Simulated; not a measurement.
# 1T-SnS2 monolayer in a perpendicular field

Wanted: the out-of-plane response of the 1T-SnS2 monolayer. A positive field points along +c.

Program: an electronic-structure code. Level of theory: plane-wave DFT, r2SCAN-D4, built-in PAW (set soft_1); PAW set soft_1, in the first sound run; inputs show where later runs differ. Results are calculated unless marked as measured.

This is a report of a sequence of runs, with most program output left out.

## 1. Set-up

The cell holds 3 atoms: 2 S and 1 Sn. Its edges and angles: a = 3.700 Å, b = 3.700 Å, c = 34.615 Å, α = 90.0°, β = 90.0°, γ = 120.0°. Vacuum lies along c.

## 2. Relaxing the slab

The starting cell is a guess, so the in-plane lattice and the atoms are relaxed first, with the slab cut off from its images along the normal.

input.yaml

```yaml
crystal:
  lattice:
    - [3.7, 0.0, 0.0]
    - [-1.85, 3.204293994, 0.0]
    - [0.0, 0.0, 34.6151668408]
  atoms:
    - { symbol: S, position: [0.6666666667, 0.3333333333, 0.4737807585] }
    - { symbol: Sn, position: [0.0, 0.0, 0.5] }
    - { symbol: S, position: [0.3333333333, 0.6666666667, 0.5262192415] }
  periodic: [true, true, false]
kpoints:
  mp_grid: { grid: [12, 12, 1] }
hamiltonian:
  xc: r2scan
  dispersion: d4
  pseudopotentials: { kind: paw, paw: { folder: soft_1 } }
scf:
  occupations: { method: fermi_dirac, width: 0.05 }
  convergence: { dr2_threshold: 1.0e-09 }
relax:
  f_tol: 0.004
  max_steps: 90
  cell: {}
output:
  write_potential: true
  write_density: true
  volumetric_format: npy
```

Launch:

```
> dft run input.yaml --threads 4 --pin off --max-ram 6144MiB --backend cpu --events-out ev --progress --plain --runs-dir out
```

Elapsed: 59 s, on 4 threads of Arm Neoverse V1, shared host; peak memory 1.4 GiB.

Relaxation path:

| step | energy less that of the first step (eV) | largest force component (eV/Å) | volume (Å³) |
| --- | --- | --- | --- |
| 1 | 0.0000 | 6.3758 | 410.39 |
| 2 | -2.2476 | 3.7780 | 418.63 |
| 3 | -3.2833 | 1.5920 | 417.09 |
| 4 | -3.5236 | 0.1821 | 406.32 |
| 5 | -3.5282 | 0.0319 | 404.24 |
| 6 | -3.5292 | 0.0083 | 401.77 |
| 7 | -3.5292 | 0.0010 | 401.48 |
| 8* | -3.5291 | 0.0010 | 401.48 |

Relaxation steps marked * repeat the geometry before them on a plane-wave basis chosen anew for their cell, so energy and pressure can jump there.

The run keeps the 12 symmetry operations that it works with, so distortions that break them were not tested.

| cell as run | before | after | change |
| --- | --- | --- | --- |
| a (Å) | 3.700 | 3.660 | -1.1 % |
| b (Å) | 3.700 | 3.660 | -1.1 % |

The atoms that moved most (Å, along periodic axes as changes of fractional coordinates times the final cell, across vacuum about the mean position):

| atom | dx | dy | dz | length |
| --- | --- | --- | --- | --- |
| S1 | 0.000 | 0.000 | -0.557 | 0.557 |
| S3 | 0.000 | 0.000 | 0.557 | 0.557 |

The relaxed structure:

```xyz
3
Lattice="3.6596 0.0000 0.0000 -1.8298 3.1693 0.0000 0.0000 0.0000 34.6152" Properties=species:S:1:pos:R:3
S     1.8298    1.0564   15.8434
Sn    0.0000    0.0000   17.3076
S     0.0000    2.1129   18.7718
```

Numbers from this step:

| Item | Value |
| --- | --- |
| gap on the k-mesh | 1.973 eV |

The lattice constant a goes from 3.700 to 3.660 Å.

## 3. Single point, field 0

A sawtooth potential applies the field, turning back in the middle of the vacuum. With the dipole correction the typed value is the field outside the slab. The induced dipole is small, so the SCF threshold is tight.

The cell differs from the one that the last finished run ended in (c 34.615 → 20.928 Å).

input.yaml

```yaml
crystal:
  lattice:
    - [3.6595936231, 0.0, 0.0]
    - [-1.8297968115, 3.1693010451, 0.0]
    - [0.0, 0.0, 20.928363052]
  atoms:
    - { symbol: S, position: [0.6666666667, 0.3333333333, 0.4300384114] }
    - { symbol: Sn, position: [0.0, 0.0, 0.5] }
    - { symbol: S, position: [0.3333333333, 0.6666666667, 0.5699615886] }
kpoints:
  mp_grid: { grid: [18, 18, 1] }
  band_path:
    path: [[0, 0, 0], [0.5, 0, 0], [0.33333333, 0.33333333, 0], [0, 0, 0]]
    npoints: 16
hamiltonian:
  xc: r2scan
  dispersion: d4
  pseudopotentials: { kind: paw, paw: { folder: soft_1 } }
scf:
  occupations: { method: fermi_dirac, width: 0.02585 }
  convergence: { dr2_threshold: 1.0e-10 }
efield:
  axis: 3
  dipole_correction: true
  ramp_position: 0.97
  ramp_width: 0.06
  amplitude: 0
output:
  dos: { projected: true, e_range: [-6, 5] }
  bader: true
  write_potential: true
  write_density: true
  volumetric_format: npy
  elf: true
```

It took 24 s on 4 threads; peak memory 0.92 GiB.

This step gave:

```yaml
dipole_along_the_normal: -3.25e-7 e·Å
gap_along_the_path: 1.971 eV
smallest_direct_gap_along_the_path: 2.224 eV
ionisation_energy_upper_face: 7.114 eV
electron_affinity_upper_face: 5.143 eV
gap_the_smaller_of_path_and_mesh: 1.971 eV
```

Running mean over a fixed 2.7 Å (it still follows the layers) of the planar mean; the ramp of the sawtooth is left out. Electron's electrostatic potential energy less the Fermi level against z:

| z (Å) | electron's electrostatic potential energy less the Fermi level (eV) |
| --- | --- |
| 3.0 | 6.11 |
| 3.5 | 6.11 |
| 4.0 | 6.11 |
| 4.5 | 6.11 |
| 5.0 | 6.11 |
| 5.5 | 6.11 |
| 6.0 | 6.09 |
| 6.5 | 5.98 |
| 7.0 | 5.45 |
| 7.5 | 3.83 |
| 8.0 | 1.67 |
| 8.5 | -0.537 |
| 9.0 | -2.76 |
| 9.5 | -4.72 |
| 10.0 | -5.93 |
| 10.5 | -6.12 |
| 11.0 | -5.85 |
| 11.5 | -4.45 |
| 12.0 | -2.46 |
| 12.5 | -0.213 |
| 13.0 | 1.99 |
| 13.5 | 4.12 |
| 14.0 | 5.60 |
| 14.5 | 6.01 |
| 15.0 | 6.09 |
| 15.5 | 6.11 |
| 16.0 | 6.11 |
| 16.5 | 6.11 |
| 17.0 | 6.11 |
| 17.5 | 6.11 |
| 18.0 | 6.11 |

The density of states has structure finer than the step of the table below, so its rows give means over 0.25 eV, whole bins alone (the curve runs from -6 to 2.96 eV). Peaks (eV: height): -4.950: 3.29, -3.050: 7.86, -1.750: 7.40, -1.590: 7.40, -1.480: 14.4, -1.290: 11.6, 2.130: 7.55.

Density of states against energy, zero at the Fermi level of the run, which the smearing sets inside the gap; means over each step:

| energy (eV) | density of states (states/eV a cell) |
| --- | --- |
| -5.75 | 0.302 |
| -5.50 | 0.258 |
| -5.25 | 1.39 |
| -5.00 | 2.10 |
| -4.75 | 1.17 |
| -4.50 | 1.25 |
| -4.25 | 1.27 |
| -4.00 | 1.57 |
| -3.75 | 1.76 |
| -3.50 | 2.13 |
| -3.25 | 2.43 |
| -3.00 | 3.13 |
| -2.75 | 1.40 |
| -2.50 | 1.13 |
| -2.25 | 0.949 |
| -2.00 | 1.98 |
| -1.75 | 3.93 |
| -1.50 | 6.11 |
| -1.25 | 5.46 |
| -1.00 | 1.27 |
| -0.75 | 0 |
| -0.50 | 0 |
| -0.25 | 0 |
| 0.00 | 0 |
| 0.25 | 0 |
| 0.50 | 0 |
| 0.75 | 0 |
| 1.00 | 0.335 |
| 1.25 | 0.721 |
| 1.50 | 0.858 |
| 1.75 | 1.08 |
| 2.00 | 2.09 |
| 2.25 | 2.13 |
| 2.50 | 1.03 |
| 2.75 | 0 |

Projected DOS per atom over height of the atomic layer and energy from the Fermi level. Layers: S Sn S from below.

Ten even steps from '0' (0.00 states/eV) to '9' (2.57 states/eV), each cell a mean:
```
000
121
232
010
000
000
000
000
000
000
909
808
202
101
414
323
212
111
111
222
000
000
```
Columns: height of the atomic layer (Å) from 9 to 11.9; rows upwards: energy from the Fermi level (eV) from -5.96 to 2.95.

The electronic bands at the labelled points (eV, zero at the Fermi level of the run, which the smearing sets inside the gap):

| point | band 10 | band 11 | band 12 | band 13 | band 14 | band 15 | band 16 | band 17 |
| --- | --- | --- | --- | --- | --- | --- | --- | --- |
| Γ | -1.52 | -1.52 | -1.11 | -1.11 | 1.98 | 3.40 | 4.93 | 4.93 |
| halfway | -2.73 | -2.65 | -1.59 | -1.06 | 2.03 | 4.56 | 5.85 | 6.01 |
| M | -3.35 | -3.03 | -1.48 | -1.25 | 0.97 | 4.34 | 5.88 | 6.04 |
| halfway | -4.15 | -3.35 | -1.72 | -1.43 | 1.76 | 5.46 | 5.84 | 6.32 |
| K | -4.64 | -4.23 | -1.63 | -1.63 | 2.15 | 5.84 | 5.84 | 7.25 |
| halfway | -3.74 | -2.29 | -1.81 | -1.32 | 2.35 | 5.17 | 5.69 | 5.98 |
| Γ | -1.52 | -1.52 | -1.11 | -1.11 | 1.98 | 3.40 | 4.93 | 4.93 |

ELF in the ca plane at fractional y = 0.000, with atoms of Sn within 0.2 Å of it. It is the smooth field of the valence electrons, not physical close to the nuclei.

Ten even steps from '0' (0.00) to '9' (0.76), each cell a mean:
```
00000000000000000000122000122100000000000000
00000000000000000012333212233210000000000000
00000000000000001346764323367654200000000000
00000000000000013689987423589987520000000000
00000000000000025799997412589998631000000000
00000000000000014799997422589998631000000000
00000000000000002468886323478875310000000000
00000000000000000124553322345432100000000000
00000000000000000001222100222100000000000000
00000000000000000000122000121000000000000000
```
Columns run along c (16.0 Å, from fractional 0.08 to 0.85 of the cell), rows up along a (3.7 Å). Atoms in or near the plane, at fractional coordinates: Sn at (0.50, 0.00).

Valence density in the ca plane at fractional y = 0.000, with atoms of Sn within 0.2 Å of it. It is the smooth field of the valence electrons, not physical close to the nuclei.

Ten steps, logarithmic in the rise over the least value, from '0' (0 e/Å³) to '9' (11 e/Å³), each cell a mean:
```
00000000000000000000125899631000000000000000
00000000000000000001123576421100000000000000
00000000000000000011222333222110000000000000
00000000000000000012222222222211000000000000
00000000000000000012332211223221000000000000
00000000000000000012232211223221000000000000
00000000000000000011222222222210000000000000
00000000000000000001123455322110000000000000
00000000000000000000124788521100000000000000
00000000000000000000125899731000000000000000
```
Columns run along c (16.0 Å, from fractional 0.08 to 0.85 of the cell), rows up along a (3.7 Å). Atoms in or near the plane, at fractional coordinates: Sn at (0.50, 0.00).

Electrostatic potential energy in the ca plane at fractional y = 0.000, with atoms of Sn within 0.2 Å of it. With pseudopotentials it is smooth inside the atoms' cores, unlike the true potential.

Ten even steps from '0' (-26 eV) to '9' (4 eV), each cell a mean:
```
99999999999999999999860386037899999999999999
99999999999999999999873000158999999999999999
99999999999999999999886433578899999999999999
99999999999999999998877777777889999999999999
99999999999999999998778888877789999999999999
99999999999999999998778888877789999999999999
99999999999999999998887655778899999999999999
99999999999999999999875100368899999999999999
99999999999999999999861042047899999999999999
99999999999999999999850598127899999999999999
```
Columns run along c (16.0 Å, from fractional 0.08 to 0.85 of the cell; values clipped at the 3rd and 97th percentile), rows up along a (3.7 Å). Atoms in or near the plane, at fractional coordinates: Sn at (0.50, 0.00).

The gap is 1.97 eV, with the valence edge 7.11 eV and the conduction edge 5.14 eV under the upper vacuum level.

## 4. Atoms held, field 0.1 V/Å

Changes to input.yaml since step 3:

```diff
@@ -24,8 +24,6 @@
   dipole_correction: true
-  ramp_position: 0.97
-  ramp_width: 0.06
-  amplitude: 0
+  ramp_position: 0.9403
+  ramp_width: 0.1195
+  amplitude: 0.1
 output:
-  dos: { projected: true, e_range: [-6, 5] }
-  bader: true
   write_potential: true
@@ -33,2 +31 @@
   volumetric_format: npy
-  elf: true
```

Wall time 18 s (4 threads); peak memory 0.93 GiB; 69 s of CPU time.

The dipole is 0.0300 e·Å, and the gap 1.971 eV.

## 5. Single point, field -0.1 V/Å

Changes to input.yaml since step 4:

```diff
@@ -26,3 +26,3 @@
   ramp_width: 0.1195
-  amplitude: 0.1
+  amplitude: -0.1
 output:
```

Wall time 18 s (4 threads); peak memory 0.93 GiB.

The dipole is -0.0300 e·Å, and the gap 1.971 eV.

## 6. Atoms held, field 0.2 V/Å

Changes to input.yaml since step 5:

```diff
@@ -26,3 +26,3 @@
   ramp_width: 0.1195
-  amplitude: -0.1
+  amplitude: 0.2
 output:
```

The job ended after 19 s (4 threads; peak memory 0.93 GiB).

The dipole is 0.0601 e·Å, and the gap 1.970 eV.

## 7. Atoms held, field -0.2 V/Å

Changes to input.yaml since step 6:

```diff
@@ -26,3 +26,3 @@
   ramp_width: 0.1195
-  amplitude: 0.2
+  amplitude: -0.2
 output:
```

Wall time 19 s (4 threads); peak memory 0.93 GiB.

The dipole is -0.0601 e·Å, and the gap 1.970 eV.

## 8. Atoms held, field 0.35 V/Å

Changes to input.yaml since step 7:

```diff
@@ -24,6 +24,8 @@
   dipole_correction: true
-  ramp_position: 0.9403
-  ramp_width: 0.1195
-  amplitude: -0.2
+  ramp_position: 0.9123
+  ramp_width: 0.1754
+  amplitude: 0.35
 output:
+  dos: { projected: true, e_range: [-6, 5] }
+  bader: true
   write_potential: true
@@ -31 +33,2 @@
   volumetric_format: npy
+  elf: true
```

Wall time 25 s (4 threads); peak memory 0.92 GiB; 96 s of CPU time.

The dipole is 0.105 e·Å, and the gap 1.969 eV.

## 9. Response, atoms held

This step: plane-wave DFT, r2SCAN-D4, built-in PAW (set soft_1); response to a field along the normal, atoms held; PAW set soft_1.

The dipoles give the slope, and the difference of two potentials shows where the field is screened.

This step gave:

| Item | Value |
| --- | --- |
| equivalent conductor thickness p/(ε₀AE) | 4.686 Å |
| distance between the outer atoms | 2.928 Å |

Dipole of the cell against applied field:

| applied field (V/Å) | dipole of the cell (e·Å) |
| --- | --- |
| -0.200 | -0.0601 |
| -0.100 | -0.0300 |
| 0.000 | -3.2e-7 |
| 0.100 | 0.0300 |
| 0.200 | 0.0601 |
| 0.350 | 0.105 |

Local field over the applied field, running mean. From the potentials at -0.1 and 0.1 V/Å; running mean over 2.5 Å. Local field over applied field against z:

z (Å), local field over applied field and a bar:
```
      4.5      0.999 ##############################
      5.0      0.998 ##############################
      5.5      0.993 ##############################
      6.0      0.978 #############################
      6.5      0.936 ############################
      7.0      0.842 #########################
      7.5      0.695 ####################
      8.0      0.520 ##############
      8.5      0.342 #########
      9.0      0.201 ####
      9.5      0.121 ##
     10.0      0.086 
     10.5      0.072 
     11.0      0.089 #
     11.5      0.129 ##
     12.0      0.218 #####
     12.5      0.366 ##########
     13.0      0.546 ###############
     13.5      0.718 #####################
     14.0      0.860 #########################
     14.5      0.945 ############################
     15.0      0.981 #############################
     15.5      0.994 ##############################
     16.0      0.998 ##############################
     16.5      1.000 ##############################
```

Electrons, planar mean, per unit field. Table of induced electron density by z:

z (Å), induced electron density (e/Å³ per V/Å) and a bar from the least value:
```
      4.5    0.00000 ###############
      5.0    0.00001 ###############
      5.5    0.00003 ###############
      6.0    0.00009 ###############
      6.5    0.00030 ################
      7.0    0.00089 ###################
      7.5    0.00216 ########################
      8.0    0.00350 ##############################
      8.5    0.00237 #########################
      9.0    0.00120 ####################
      9.5    0.00012 ###############
     10.0   -0.00104 ##########
     10.5    0.00008 ###############
     11.0    0.00112 ####################
     11.5   -0.00045 #############
     12.0   -0.00122 #########
     12.5   -0.00269 ###
     13.0   -0.00339 
     13.5   -0.00194 ######
     14.0   -0.00076 ###########
     14.5   -0.00025 ##############
     15.0   -0.00008 ##############
     15.5   -0.00002 ###############
     16.0   -0.00001 ###############
     16.5    0.00000 ###############
```

The smaller of the gaps on the path and on the k-mesh, counted as 0 under 0.03 eV. The gap stays at 1.97 eV for applied field from -0.2 to 0.35 V/Å.

By hand: between -0.1 and 0.1 V/Å the dipole changes by 0.06007 e·Å, a slope of 0.3004 e·Å²/V. A perfect conductor of thickness t has p = ε₀AEt, so t = 180.95 × 0.3004 / 11.598 = 4.69 Å (e/ε₀ = 180.95 V·Å, A in Å²).

The induced dipole is that of a conductor 4.69 Å thick.

## 10. Relaxing in the field, field 0.1 V/Å

This step: plane-wave DFT, r2SCAN-D4, built-in PAW (set soft_1); PAW set soft_1.

Now the atoms may follow the field. A weak field makes forces of meV/Å to tens of meV/Å, so the force tolerance is set well below the usual one.

input.yaml, the sections that differ from step 8:

```yaml
kpoints:
  mp_grid: { grid: [12, 12, 1] }
efield:
  axis: 3
  dipole_correction: true
  ramp_position: 0.9403
  ramp_width: 0.1195
  amplitude: 0.1
relax:
  f_tol: 0.001
  max_steps: 60
output:
  write_potential: true
  write_density: true
  volumetric_format: npy
# crystal, hamiltonian, scf: as in step 8
```

Wall time 24 s (4 threads); peak memory 0.91 GiB.

No atom moved by 0.005 Å in the relaxation.

This step gave:

```
gap on the k-mesh       : 1.973 eV
dipole along the normal : 0.03079 e·Å
```

The relaxation took 3 steps and lowered the energy by 3.8e-5 eV; the largest force on the free atoms ends at 1.0e-4 eV/Å.

The dipole is 0.0308 e·Å, and the gap on the mesh 1.973 eV.

## 11. Relaxing in the field, field -0.1 V/Å

The opposite sign, again from the field-free geometry; the difference of the two cancels what relaxes without a field.

Changes to input.yaml since step 10:

```diff
@@ -23,3 +23,3 @@
   ramp_width: 0.1195
-  amplitude: 0.1
+  amplitude: -0.1
 relax:
```

The job ended after 25 s (4 threads; peak memory 0.91 GiB).

No atom moved by 0.005 Å in the relaxation.

Numbers from this step:

| Quantity | Value |
| --- | --- |
| dipole along the normal | -0.03079 e·Å |

The relaxation took 3 steps and lowered the energy by 3.8e-5 eV; the largest force on the free atoms ends at 1.0e-4 eV/Å.

The dipole is -0.0308 e·Å, and the gap on the mesh 1.973 eV.

## 12. Response, atoms relaxed

This step: plane-wave DFT, r2SCAN-D4, built-in PAW (set soft_1); response to a field along the normal, atoms relaxed; PAW set soft_1.

The same analysis on the two relaxed runs holds the ionic part too; their mesh is coarser, so small differences from the held value can come from that.

This step gave:

```
equivalent conductor thickness p/(ε₀AE) : 4.803 Å
distance between the outer atoms        : 2.929 Å
```

The dipole of the cell by applied field:

| applied field (V/Å) | dipole of the cell (e·Å) |
| --- | --- |
| -0.1000 | -0.0308 |
| 0.1000 | 0.0308 |

Local field over the applied field, running mean. From the potentials at -0.1 and 0.1 V/Å; running mean over 2.5 Å. Local field over applied field against z:

| z (Å) | local field over applied field |
| --- | --- |
| 4.5 | 0.999 |
| 5.0 | 0.998 |
| 5.5 | 0.993 |
| 6.0 | 0.977 |
| 6.5 | 0.931 |
| 7.0 | 0.818 |
| 7.5 | 0.695 |
| 8.0 | 0.571 |
| 8.5 | 0.436 |
| 9.0 | 0.184 |
| 9.5 | 0.113 |
| 10.0 | -0.0640 |
| 10.5 | -0.0678 |
| 11.0 | -0.0438 |
| 11.5 | 0.125 |
| 12.0 | 0.207 |
| 12.5 | 0.469 |
| 13.0 | 0.588 |
| 13.5 | 0.711 |
| 14.0 | 0.839 |
| 14.5 | 0.941 |
| 15.0 | 0.981 |
| 15.5 | 0.994 |
| 16.0 | 0.998 |
| 16.5 | 1.000 |

Electrons, planar mean, per unit field. Table of induced electron density by z:

| z (Å) | induced electron density (e/Å³ per V/Å) |
| --- | --- |
| 4.05 | 7.5e-7 |
| 4.45 | 1.4e-6 |
| 4.71 | 3.0e-6 |
| 5.10 | 9.3e-6 |
| 5.49 | 2.5e-5 |
| 5.76 | 4.9e-5 |
| 6.15 | 1.3e-4 |
| 6.54 | 3.3e-4 |
| 6.80 | 6.1e-4 |
| 7.19 | 0.00140 |
| 7.46 | 0.00229 |
| 7.85 | 0.00417 |
| 8.24 | 0.00544 |
| 8.50 | 0.00372 |
| 8.89 | 7.3e-4 |
| 9.29 | -0.00130 |
| 9.55 | -0.00597 |
| 9.94 | -0.0215 |
| 10.33 | -0.0118 |
| 10.60 | 0.0118 |
| 10.99 | 0.0215 |
| 11.38 | 0.00597 |
| 11.64 | 0.00130 |
| 12.03 | -7.3e-4 |
| 12.43 | -0.00372 |
| 12.69 | -0.00544 |
| 13.08 | -0.00417 |
| 13.47 | -0.00229 |
| 13.73 | -0.00140 |
| 14.13 | -6.1e-4 |
| 14.39 | -3.3e-4 |
| 14.78 | -1.3e-4 |
| 15.17 | -4.9e-5 |
| 15.43 | -2.5e-5 |
| 15.83 | -9.3e-6 |
| 16.22 | -3.0e-6 |
| 16.48 | -1.4e-6 |
| 16.87 | -7.5e-7 |

The induced dipole is that of a conductor 4.80 Å thick.

## 13. Same geometry, cutoff 420 eV, functional LDA

This step: plane-wave DFT, LDA, built-in PAW (set soft_1); PAW set soft_1.

The geometry is kept and the functional is LDA; other changes against the main runs: SCF threshold 1.0e-10 → 1.0e-09 eV, cutoff 500 → 420, k-mesh 18×18×1 → 6×6×1 and no dispersion term, which doesn't act on the electrons.

input.yaml, the sections that differ from step 11:

```yaml
kpoints:
  mp_grid: { grid: [6, 6, 1] }
hamiltonian:
  xc: lda
  pseudopotentials: { kind: paw, paw: { folder: soft_1 }, xc_functional: pbe }
scf:
  occupations: { method: fermi_dirac, width: 0.02585 }
  convergence: { dr2_threshold: 1.0e-09 }
efield:
  axis: 3
  dipole_correction: true
  ramp_position: 0.9403
  ramp_width: 0.1195
  amplitude: 0.1
# crystal, output: as in step 11
# relax: removed
```

Elapsed: 1.9 s, on 4 threads; peak memory 0.38 GiB; 5.4 s of CPU time.

This step gave:

- dipole along the normal: 0.03058 e·Å

The dipole is 0.0306 e·Å.

(Continued in part 2 of 2.)

[Logs are printed without paths, hosts, clocks, repeated set-up lines and the standing remarks that a program may print on its own settings, such as how far it seeks lower states.]

[Hosts, paths, dates, database ids (printed as entryN), source tags and the programs' standing remarks are cut or masked in the printed files.]

[Maps of the electrostatic potential energy from the program leave out the sawtooth potential of an applied field or a dipole correction, so their vacuum need not be flat; planar profiles and work functions include it.]
